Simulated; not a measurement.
# 1T-CrSeTe bilayer, AA: dipole of the cell against applied field, fitted and tested on a withheld row

System: 1T-CrSeTe bilayer, AA, 2 Te, 2 Cr and 2 Se in the cell. Cell as run: a = 3.530, b = 3.530, c = 27.566 Å, angles 90.0, 90.0, 120.0°, 6 atoms. From the study “1T-CrSeTe bilayer (AA) in a perpendicular field”.

Method: plane-wave DFT, PBE+U-D3(BJ), built-in PAW; response to a field along the normal, atoms held. The program's warnings: filled band counts differ across k points, stability check not made and vacuum below Fermi. There is no gap over 0.03 eV, with or without the field. Spin-orbit coupling is left out, which matters for the bands of elements this heavy.

The table, with one value held back:

| applied field (V/Å) | dipole of the cell (e·Å) |
| --- | --- |
| -0.25 | -0.2166 |
| -0.03 | -0.0593 |
| 0 | -0.0378 |
| 0.03 | -0.0164 |
| 0.15 | ? |
| 0.25 | 0.1411 |

**Question.** Choose a law, fit it, and give the withheld dipole of the cell (applied field = 0.15 V/Å).

**Law.** In a weak field the induced dipole is proportional to the field, so the points should lie on a straight line whose intercept is the permanent dipole. In symbols, p = c0 + c1 F, with dipole of the cell in e·Å.

**Fit.** Least squares on 5 rows: the means are 0 for F and -0.0378 for the value; the sums about the means are Sxx = 0.1268 and Sxy = 0.090712. So c1 = Sxy/Sxx = 0.715394 and c0 = -0.0378 − c1 × 0 = -0.0378.

| applied field (V/Å) | computed | fit | computed − fit |
| --- | --- | --- | --- |
| -0.25 | -0.2166 | -0.21665 | 0.00005 |
| -0.03 | -0.0593 | -0.05926 | -0.00004 |
| 0 | -0.0378 | -0.03780 | 0.00000 |
| 0.03 | -0.0164 | -0.01634 | -0.00006 |
| 0.25 | 0.1411 | 0.14105 | 0.00005 |

The slope, 0.715 e Å²/V, is the response of the cell; times 14.40 eV Å it is a polarisability volume α of 10.3 Å³. Over the cell's area of 10.79 Å², 4πα/A = 12 Å, which in a slab model is d (1 − 1/ε).

**Prediction.** At applied field = 0.15 V/Å the law predicts 0.06951 e·Å. The computed value is 0.0695 e·Å, within one unit of its last digit of the prediction. The row lies between fitted rows, so this is an interpolation. The miss is of the size of the rounding of the printed values.

Wall times in the study that this comes from, which may hold more runs than are used here (PBE+U-D3(BJ), spin-polarised, CrTeSe, 6 atoms, k-mesh 18×18×1, cutoff 420 eV), all on 4 threads of Intel Xeon Platinum 8559C (Emerald Rapids), shared host:

| run | runs | wall time |
| --- | --- | --- |
| SCF, bands and DOS | 2 | 60 to 64 s each |
| SCF and bands | 4 | 48 to 49 s each |

[Hosts, paths, dates, database ids (printed as entryN), source tags and the programs' standing remarks are cut or masked in the printed files.]

[Maps of the electrostatic potential energy from the program leave out the sawtooth potential of an applied field or a dipole correction, so their vacuum need not be flat; planar profiles and work functions include it.]
